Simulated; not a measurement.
## Ge, the end x = 1 of the diamond Si-Ge line (64 atoms): from LDA to hybrid functionals

The cell holds 64 atoms: 64 Ge. Cell: a = 11.520 Å, b = 11.520 Å, c = 11.520 Å, α = 90.0°, β = 90.0°, γ = 90.0°. It derives from Ge. diamond Si-Ge: 64 atoms, 64 of 64 Si sites given to Ge at random, cell and internal coordinates interpolated linearly between the end members (Vegard's rule); not relaxed, displaced by a Gaussian of 0.02 A. Lattice constants are starting values near those of PBE.

| Quantity | Value |
| --- | --- |
| method | Kohn-Sham DFT, PBE, PAW (set soft_2), plane waves (and 4 further levels or steps) |
| program | unnamed code |
| settings of one run | cutoff 420 eV, 1×1×1 k-mesh, Fermi-Dirac occupations, smearing width 0.05 eV, threads 4, repeats 1×1×1, PAW set soft 2 |
| cost | 7 runs, 9 min in all on 4 threads of Intel Xeon 6975P-C (Granite Rapids), shared host (the runs of this entry) |
| notes | One k-point samples the zone, so gaps and level spacings can miss the band edges. Levels near the Fermi energy are neither full nor empty under the smearing, so no gap is quoted. The geometry was built by rule, was displaced at random and isn’t relaxed at this level: its force components are 0.23 eV/Å r.m.s. The host structure and its lattice constant were typed by rule, without a check against the phase diagram. Only the Γ point is sampled, in a cell whose shortest periodic width is 12 Å, which is coarse for a cell with partly filled levels. |
| free energy per atom | -4294.8506 eV/atom |
| density | 5.049 g/cm³ |
| pressure | 2.273 GPa |
| r.m.s. force component | 0.2308 eV/Å |
| wall time of the 6 DFT runs | 9 min |

Of the numerical variants, scf.eigensolver.kind = "davidson" (0.0019 %) stays within 1 % of the reference. Among the changes of functional, dispersion, potentials or spin set against this reference, functional HSE06 moves the forces most, by 60 meV/Å r.m.s. (26 %).

[Hosts, paths, dates, database ids (printed as entryN), source tags and the programs' standing remarks are cut or masked in the printed files.]
